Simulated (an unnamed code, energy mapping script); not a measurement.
# CrTe in the NiAs structure: J from the energies of magnetic orders, part 2 of 2

Aim: the exchange couplings of CrTe in the NiAs structure from the energies of a few collinear orders, and the ordering temperature that they give.

PBE with U = 3.5 eV on Cr d, ortho-atomic projectors; plane waves, U on orthogonalised atomic orbitals unless named otherwise, collinear spin, no spin–orbit coupling.

So far. Step 4 (Parallel start in cell A (4 atoms)): The run ends ferromagnetic.

## 5. Run 2 (compensated +−; cell A, 4 atoms)

This order reverses 2 of the 2 neighbours at 3.23 Å and 0 of the 6 neighbours at 4.21 Å, counted for an average magnetic atom.

input.yaml reads:

```yaml
crystal:
  lattice:
    - [4.210589766, 2.9552e-05, 0.0]
    - [-2.105320476, 3.646462927, 0.0]
    - [0.0, 0.0, 6.457606841]
  atoms:
    - { symbol: Cr, position: [0.0, 0.0, 0.0], spin: 3.0 }
    - { symbol: Cr, position: [0.0, 0.0, 0.5], spin: -3.0 }
    - { symbol: Te, position: [0.333333333, 0.666666667, 0.25] }
    - { symbol: Te, position: [0.666666667, 0.333333333, 0.75] }
magnetization:
  spin_polarized: true
kpoints:
  mp_grid: { grid: [7, 7, 4] }
hamiltonian:
  xc: pbe
  hubbard:
    sites:
      - { species: Cr, l: d, u_eff: 3.5 }
      - { site: 0, l: d, u_eff: 3.5, starting_ns: [{ spin: up, occupation_matrix: cr1_major }, { spin: down, occupation_matrix: cr1_minor }] }
      - { site: 1, l: d, u_eff: 3.5, starting_ns: [{ spin: up, occupation_matrix: cr2_minor }, { spin: down, occupation_matrix: cr2_major }] }
    projectors: ortho-atomic
    occupation_matrices:
      cr1_major:
        matrix:
          - [0.98, 0.0, 0.0, 0.0, 0.0]
          - [0.0, 0.894, 0.0, 0.0, -0.067]
          - [0.0, 0.0, 0.894, -0.067, 0.0]
          - [0.0, 0.0, -0.067, 0.936, 0.0]
          - [0.0, -0.067, 0.0, 0.0, 0.936]
      cr1_minor:
        matrix:
          - [0.03, 0.0, 0.0, 0.0, 0.0]
          - [0.0, 0.073, 0.0, 0.0, 0.036]
          - [0.0, 0.0, 0.073, 0.036, 0.0]
          - [0.0, 0.0, 0.036, 0.05, 0.0]
          - [0.0, 0.036, 0.0, 0.0, 0.05]
      cr2_major:
        matrix:
          - [0.98, 0.0, 0.0, 0.0, 0.0]
          - [0.0, 0.894, 0.0, 0.0, 0.067]
          - [0.0, 0.0, 0.894, 0.067, 0.0]
          - [0.0, 0.0, 0.067, 0.936, 0.0]
          - [0.0, 0.067, 0.0, 0.0, 0.936]
      cr2_minor:
        matrix:
          - [0.03, 0.0, 0.0, 0.0, 0.0]
          - [0.0, 0.073, 0.0, 0.0, -0.036]
          - [0.0, 0.0, 0.073, -0.036, 0.0]
          - [0.0, 0.0, -0.036, 0.05, 0.0]
          - [0.0, -0.036, 0.0, 0.0, 0.05]
scf:
  occupations: { method: fermi_dirac, width: 0.05 }
output:
  eigenvalues: true
  write_density: true
  write_potential: true
  elf: true
  volumetric_format: npy
```

The run is started by

```
dft run input.yaml --threads 4 --pin off --max-ram 8192MiB --backend cpu --events-out ev --progress --plain --runs-dir out
```

Numbers of over 12 decimals in the logs are rounded to 6 here.

The program printed:

```text
[...]
Crystal: 4 atoms, lattice volume = 99.149 Å³
Basis set: ecut = 420 eV, 1923 PW (Γ)
Bands: 40, of which v1, the nominal top of the filled ones, is band 30 counted from 1 (29 counted from 0)
Symmetry: 6 space group operations
k-points: 35 of 196
[...]
Starting moments: Σ|m| = 6 μB on 2 of 4 sites
[...]
SCF iter   1: F=—  HF=-20712.028136 eV  |F-HF|=—  |Δ(HF+E_count)|=         —  Δρ=3.87e-2 (↑3.87e-2 ↓3.87e-2)  dr2=4.69e0  dr2_m=5.64e-1  M=0.000 μB ∫|m|=8.036 μB  β_m=1.00  ethr=3.10e-3  ⟨swp⟩=5.7  Hψ=10706  notcnv=0  defer=39
[...]
SCF iter  14: F=-20712.451991 eV  HF=-20712.451991 eV  |F-HF|=1.95e-9  |Δ(HF+E_count)|=  1.09e-10  Δρ=2.04e-6 (↑2.04e-6 ↓1.21e-6)  dr2=8.15e-9  dr2_m=1.02e-9  M=-0.000 μB ∫|m|=9.014 μB  ethr=1.67e-10  ⟨swp⟩=8.9  Hψ=8010  notcnv=0
SCF 1 converged in 14 iterations: F = -20712.451991 eV  dr2 = 8.15e-9
[...]
SCF converged after 14 iterations
Magnetization: -0.0000 μB (30.0000 up, 30.0000 down)
Absolute magnetization: 9.0182 μB (∫|ρ↑−ρ↓|, with the PAW one-centre terms)
[...]
Per-site moments (μB) at R_I (Å): [(4.031978, 1.203764), (-4.032012, 1.203764), (-7.024623716857585e-7, 1.203764), (-7.024623718828842e-7, 1.203764)]
Free energy (F): -20712.451991 eV
[...]
Internal energy: -20712.418239 eV  (E = F + TS)
E sigma→0 (E₀):  -20712.435115 eV
Entropy (-TS):   -0.033751 eV (-8.438 meV/atom)
Fermi energy:    10.426920 eV
[...]
--- Specified on-site occupations, and those of the state reported ---
  electrons in the specified blocks: 9.8320 specified, 9.7905 found
[...]
--- Band table (eV; the first three rows and the last of 70) ---
  k-point 0 ↑: bands = [... 26 lower, 9.7556, 9.7556, 10.3514, 10.3916, 10.3916, 13.1698, 13.2812, 14.2990, ... 6 higher]
  k-point 1 ↑: bands = [... 26 lower, 9.3336, 9.3490, 9.3490, 10.8610, 10.8610, 13.1082, 13.9806, 14.1202, ... 6 higher]
  k-point 2 ↑: bands = [... 26 lower, 8.4973, 9.0931, 9.0931, 11.1918, 11.1918, 12.9955, 13.9115, 13.9115, ... 6 higher]
  k-point 34 ↓: bands = [... 26 lower, 7.9613, 8.2592, 8.5502, 9.9779, 10.4497, 13.0934, 14.2674, 14.5669, ... 6 higher]
Occupation matrices written to <dir>
```

Run time: 7 s. Hardware: 4 threads of Arm Neoverse V1, shared host; peak memory 0.58 GiB; 26 s of CPU time.

Spin moment in the sphere by atom:

| atom | spin moment in the sphere (μB) |
| --- | --- |
| Cr1 | 4.03 |
| Cr2 | -4.03 |
| Te3 | 0.00 |
| Te4 | 0.00 |

The run ends antiferromagnetic, 295.17 meV a magnetic atom above the parallel order of its cell (energies taken at zero occupation width, not the printed F).

Spin density in the ac plane at fractional y = 0.000, with atoms of Cr within 0.2 Å of it.

Ten even steps from '0' (-5.1 e/Å³) to '9' (5.3 e/Å³), each cell a mean:
```
87554444444567
65554444444556
55544444444455
44444444444444
44444444444444
44444444444444
44444444444444
44444444444444
33444444444443
02444444444431
02444444444431
23444444444442
44444444444444
44444444444444
44444444444444
44444444444444
44444444444444
55444444444455
55544444444555
76554444444557
97554444444568
```
Columns run along a (4.2 Å), rows up along c (6.5 Å). Atoms in or near the plane, at fractional coordinates: Cr at (0.00, 0.00), Cr at (0.00, 0.50).

ELF in the ac plane at fractional y = 0.000, with atoms of Cr within 0.2 Å of it. It is the smooth field of the valence electrons, not physical close to the nuclei.

Values, 21 rows by 14 columns, each cell a mean:
```
0.89 0.79 0.49 0.20 0.16 0.20 0.21 0.21 0.21 0.19 0.15 0.27 0.63 0.84
0.69 0.56 0.29 0.16 0.22 0.33 0.37 0.38 0.36 0.29 0.19 0.17 0.40 0.62
0.31 0.23 0.15 0.21 0.36 0.50 0.55 0.56 0.54 0.46 0.30 0.17 0.17 0.26
0.16 0.16 0.20 0.32 0.49 0.59 0.60 0.60 0.60 0.57 0.43 0.27 0.17 0.16
0.20 0.21 0.27 0.40 0.55 0.61 0.60 0.59 0.60 0.60 0.50 0.35 0.24 0.21
0.19 0.20 0.26 0.39 0.55 0.61 0.60 0.59 0.61 0.60 0.50 0.34 0.23 0.20
0.15 0.15 0.19 0.31 0.49 0.59 0.60 0.60 0.60 0.57 0.42 0.26 0.16 0.15
0.38 0.28 0.16 0.19 0.33 0.47 0.53 0.53 0.51 0.43 0.27 0.16 0.19 0.32
0.72 0.59 0.31 0.16 0.21 0.31 0.35 0.36 0.35 0.28 0.18 0.18 0.42 0.65
0.91 0.82 0.52 0.21 0.15 0.19 0.19 0.19 0.19 0.18 0.15 0.29 0.66 0.86
0.93 0.84 0.55 0.22 0.15 0.17 0.17 0.16 0.17 0.17 0.15 0.31 0.69 0.88
0.82 0.70 0.40 0.17 0.18 0.25 0.28 0.28 0.27 0.23 0.16 0.22 0.53 0.76
0.49 0.38 0.19 0.17 0.29 0.42 0.48 0.49 0.47 0.38 0.24 0.15 0.25 0.43
0.19 0.16 0.15 0.26 0.43 0.56 0.59 0.59 0.58 0.52 0.36 0.21 0.15 0.17
0.18 0.19 0.24 0.38 0.54 0.61 0.60 0.59 0.61 0.60 0.48 0.32 0.21 0.18
0.21 0.22 0.28 0.41 0.56 0.61 0.60 0.58 0.60 0.61 0.51 0.35 0.25 0.22
0.16 0.17 0.23 0.36 0.52 0.61 0.60 0.60 0.61 0.59 0.47 0.30 0.20 0.17
0.22 0.18 0.15 0.25 0.41 0.54 0.58 0.58 0.57 0.51 0.35 0.20 0.15 0.19
0.55 0.42 0.21 0.16 0.27 0.40 0.45 0.46 0.44 0.36 0.22 0.15 0.29 0.48
0.84 0.73 0.43 0.18 0.17 0.23 0.25 0.25 0.25 0.21 0.16 0.24 0.57 0.79
0.93 0.85 0.56 0.22 0.14 0.17 0.16 0.16 0.17 0.16 0.15 0.32 0.70 0.89
```
Columns run along a (4.2 Å), rows up along c (6.5 Å). Atoms in or near the plane, at fractional coordinates: Cr at (0.00, 0.00), Cr at (0.00, 0.50).

## 6. Parallel start in cell B (8 atoms)

The parallel order again, as the reference for this cell.

input.yaml, as its differences from that of step 5:

```diff
@@ -2,10 +2,14 @@
   lattice:
-    - [4.210589766, 2.9552e-05, 0.0]
-    - [-2.105320476, 3.646462927, 0.0]
-    - [0.0, 0.0, 6.457606841]
+    - [-4.210589766, -2.9552e-05, 0.0]
+    - [0.0, 0.0, -6.457606841]
+    - [5.1186e-05, -7.292955406, 0.0]
   atoms:
+    - { symbol: Cr, position: [0.5, 0.0, 0.5], spin: 3.0 }
     - { symbol: Cr, position: [0.0, 0.0, 0.0], spin: 3.0 }
-    - { symbol: Cr, position: [0.0, 0.0, 0.5], spin: -3.0 }
-    - { symbol: Te, position: [0.333333333, 0.666666667, 0.25] }
-    - { symbol: Te, position: [0.666666667, 0.333333333, 0.75] }
+    - { symbol: Cr, position: [0.5, 0.5, 0.5], spin: 3.0 }
+    - { symbol: Cr, position: [0.0, 0.5, 0.0], spin: 3.0 }
+    - { symbol: Te, position: [0.500000001, 0.75, 0.166666666] }
+    - { symbol: Te, position: [0.0, 0.75, 0.666666666] }
+    - { symbol: Te, position: [0.0, 0.25, 0.333333334] }
+    - { symbol: Te, position: [0.499999999, 0.25, 0.833333334] }
 magnetization:
@@ -13,3 +17,3 @@
 kpoints:
-  mp_grid: { grid: [7, 7, 4] }
+  mp_grid: { grid: [6, 4, 4] }
 hamiltonian:
@@ -20,3 +24,5 @@
       - { site: 0, l: d, u_eff: 3.5, starting_ns: [{ spin: up, occupation_matrix: cr1_major }, { spin: down, occupation_matrix: cr1_minor }] }
-      - { site: 1, l: d, u_eff: 3.5, starting_ns: [{ spin: up, occupation_matrix: cr2_minor }, { spin: down, occupation_matrix: cr2_major }] }
+      - { site: 1, l: d, u_eff: 3.5, starting_ns: [{ spin: up, occupation_matrix: cr1_major }, { spin: down, occupation_matrix: cr1_minor }] }
+      - { site: 2, l: d, u_eff: 3.5, starting_ns: [{ spin: up, occupation_matrix: cr2_major }, { spin: down, occupation_matrix: cr2_minor }] }
+      - { site: 3, l: d, u_eff: 3.5, starting_ns: [{ spin: up, occupation_matrix: cr2_major }, { spin: down, occupation_matrix: cr2_minor }] }
     projectors: ortho-atomic
@@ -55,5 +61 @@
   eigenvalues: true
-  write_density: true
-  write_potential: true
-  elf: true
-  volumetric_format: npy
```

The program printed:

```text
[...]
Crystal: 8 atoms, lattice volume = 198.298 Å³
Basis set: ecut = 420 eV, 3855 PW (Γ)
Bands: 80, of which v1, the nominal top of the filled ones, is band 60 counted from 1 (59 counted from 0)
Symmetry: 8 space group operations
k-points: 42 of 96
[...]
Starting moments: Σ|m| = 12 μB on 4 of 8 sites
[...]
k-point 0 ↑: bands = [... 56 lower, 8.1010, 8.1036, 8.1284, 8.3622, 8.5302, 8.5345, 8.5490, 9.2870, ... 16 higher]
  k-point 1 ↑: bands = [... 56 lower, 8.1347, 8.2144, 8.3987, 8.5293, 8.5400, 8.5685, 8.7545, 9.0708, ... 16 higher]
  k-point 2 ↑: bands = [... 56 lower, 8.2277, 8.2277, 8.4165, 8.4165, 8.5303, 8.5303, 9.1161, 9.1161, ... 16 higher]
  k-point 41 ↓: bands = [... 56 lower, 13.7834, 13.7834, 13.7834, 13.7834, 14.5013, 14.5013, 14.5013, 14.5013, ... 16 higher]
Occupation matrices written to <dir>
[key lines of the parts left out:]
SCF converged after 13 iterations
Magnetization: 16.0006 μB (68.0003 up, 51.9997 down)
Free energy (F): -41426.072020 eV
Fermi energy:    10.428215 eV
```

The job ended after 27 s (4 threads; peak memory 1.4 GiB).

The run ends ferromagnetic. For each magnetic atom its energy differs from the parallel run of the first cell by -2.29 meV, an error that one common reference would have brought in.

## 7. Run 4 (compensated +−−+; cell B, 8 atoms)

This order reverses 2 of the 2 neighbours at 3.23 Å and 4 of the 6 neighbours at 4.21 Å, counted for an average magnetic atom.

input.yaml, as its differences from that of step 6:

```diff
@@ -7,4 +7,4 @@
     - { symbol: Cr, position: [0.5, 0.0, 0.5], spin: 3.0 }
-    - { symbol: Cr, position: [0.0, 0.0, 0.0], spin: 3.0 }
-    - { symbol: Cr, position: [0.5, 0.5, 0.5], spin: 3.0 }
+    - { symbol: Cr, position: [0.0, 0.0, 0.0], spin: -3.0 }
+    - { symbol: Cr, position: [0.5, 0.5, 0.5], spin: -3.0 }
     - { symbol: Cr, position: [0.0, 0.5, 0.0], spin: 3.0 }
@@ -24,4 +24,4 @@
       - { site: 0, l: d, u_eff: 3.5, starting_ns: [{ spin: up, occupation_matrix: cr1_major }, { spin: down, occupation_matrix: cr1_minor }] }
-      - { site: 1, l: d, u_eff: 3.5, starting_ns: [{ spin: up, occupation_matrix: cr1_major }, { spin: down, occupation_matrix: cr1_minor }] }
-      - { site: 2, l: d, u_eff: 3.5, starting_ns: [{ spin: up, occupation_matrix: cr2_major }, { spin: down, occupation_matrix: cr2_minor }] }
+      - { site: 1, l: d, u_eff: 3.5, starting_ns: [{ spin: up, occupation_matrix: cr1_minor }, { spin: down, occupation_matrix: cr1_major }] }
+      - { site: 2, l: d, u_eff: 3.5, starting_ns: [{ spin: up, occupation_matrix: cr2_minor }, { spin: down, occupation_matrix: cr2_major }] }
       - { site: 3, l: d, u_eff: 3.5, starting_ns: [{ spin: up, occupation_matrix: cr2_major }, { spin: down, occupation_matrix: cr2_minor }] }
```

The program printed:

```text
[...]
Crystal: 8 atoms, lattice volume = 198.298 Å³
Basis set: ecut = 420 eV, 3855 PW (Γ)
Bands: 80, of which v1, the nominal top of the filled ones, is band 60 counted from 1 (59 counted from 0)
Symmetry: 4 space group operations
k-points: 42 of 96
[...]
Starting moments: Σ|m| = 12 μB on 4 of 8 sites
[...]
k-point 1 ↑: bands = [... 56 lower, 9.0442, 9.4861, 10.5120, 10.6357, 10.7306, 11.0485, 13.1022, 13.1731, ... 16 higher]
  k-point 2 ↑: bands = [... 56 lower, 8.9323, 8.9323, 10.6979, 10.6979, 10.7720, 10.7720, 13.4186, 13.4186, ... 16 higher]
  k-point 41 ↓: bands = [... 56 lower, 8.8524, 8.8524, 10.2938, 10.2938, 10.4579, 10.4579, 12.8462, 12.8462, ... 16 higher]
Occupation matrices written to <dir>
[key lines of the parts left out:]
SCF converged after 13 iterations
Magnetization: 0.0000 μB (60.0000 up, 60.0000 down)
Free energy (F): -41425.528848 eV
Fermi energy:    10.414502 eV
```

Elapsed: 15 s, on 4 threads; peak memory 1.3 GiB; 58 s of CPU time.

The run ends antiferromagnetic, 136.97 meV a magnetic atom above the parallel order of its cell (energies taken at zero occupation width, not the printed F).

## 8. From energies to couplings

Each energy difference is a sum of couplings weighted by the pairs that the order reverses. A few near shells are fitted to the differences by least squares. Energies are those extrapolated to zero occupation width, not the free energies F.

Energies from the parallel order of the same cell:

| order | atoms | energy (meV a magnetic atom) | moments (μB) | moments kept as typed | opposed neighbours at 3.23, 4.21 Å |
| --- | --- | --- | --- | --- | --- |
| parallel in cell A | 4 | 0.00 | 4.04 | yes | 0, 0 |
| compensated +− in cell A | 4 | 295.17 | 4.03 | yes | 2, 0 |
| parallel in cell B | 8 | 0.00 | 4.04 | yes | 0, 0 |
| compensated +−−+ in cell B | 8 | 136.97 | 4.02 | yes | 2, 4 |

The Heisenberg fit (each pair counts twice, positive J is ferromagnetic):

| pair | distance (Å) | neighbours | J (meV) |
| --- | --- | --- | --- |
| Cr–Cr | 3.23 | 2 | 73.8 |
| Cr–Cr | 4.21 | 6 | -19.8 |

These orders cannot tell some unfitted shells from fitted ones: the value at 3.23 Å holds J(3.23) + 6 J(5.31) and the value at 4.21 Å holds J(4.21) − 2 J(5.31); other unfitted shells add to the values wholly or in part. No temperature is drawn.

## 9. Summary of results

| Quantity | Value |
| --- | --- |
| lowest order tried | parallel |
| largest fitted value (a combination of shells), Cr–Cr at 3.23 Å | 73.8 meV |

**Reading.** Of the orders tried, CrTe in the NiAs structure prefers parallel moments under PBE+U (3.5 eV). Orders that were not tried, spirals among them, may lie lower. The largest fitted value is 74 meV, at 3.23 Å. It is a combination of shells that these orders cannot split, so neither its size nor its sign can be laid on that pair alone. The orders also reverse pairs at 5.31 Å, which are not fitted, so the fitted values hold their part too. No fitted order reverses the pairs at 6.46 Å, so their coupling is unknown and is set to zero in the model. 2 energy differences fix 2 couplings with none to spare, so the fit tests nothing. In the fitted orders moments change by up to 0.4 % against the parallel run of the same cell, so their size stays put. Every order is gapless on its mesh at this level. In a metal exchange reaches farther, and a short model of fixed moments is less apt. With a near shell that the orders cannot separate, no temperature is given. The cell was built from a prototype and relaxed; a distortion that needs a larger cell, or another structure that the compound may prefer, is not captured.

[Logs and program files are shortened in this print: banners, set-up blocks, solver, clock and traceback lines can be left out without a mark of their own.]

[Logs are printed without paths, hosts, clocks, repeated set-up lines and the standing remarks that a program may print on its own settings, such as how far it seeks lower states.]

[Hosts, paths, dates, database ids (printed as entryN), source tags and the programs' standing remarks are cut or masked in the printed files.]

[Where a cell is said to come from a database of computed structures, the database is the Materials Project.]
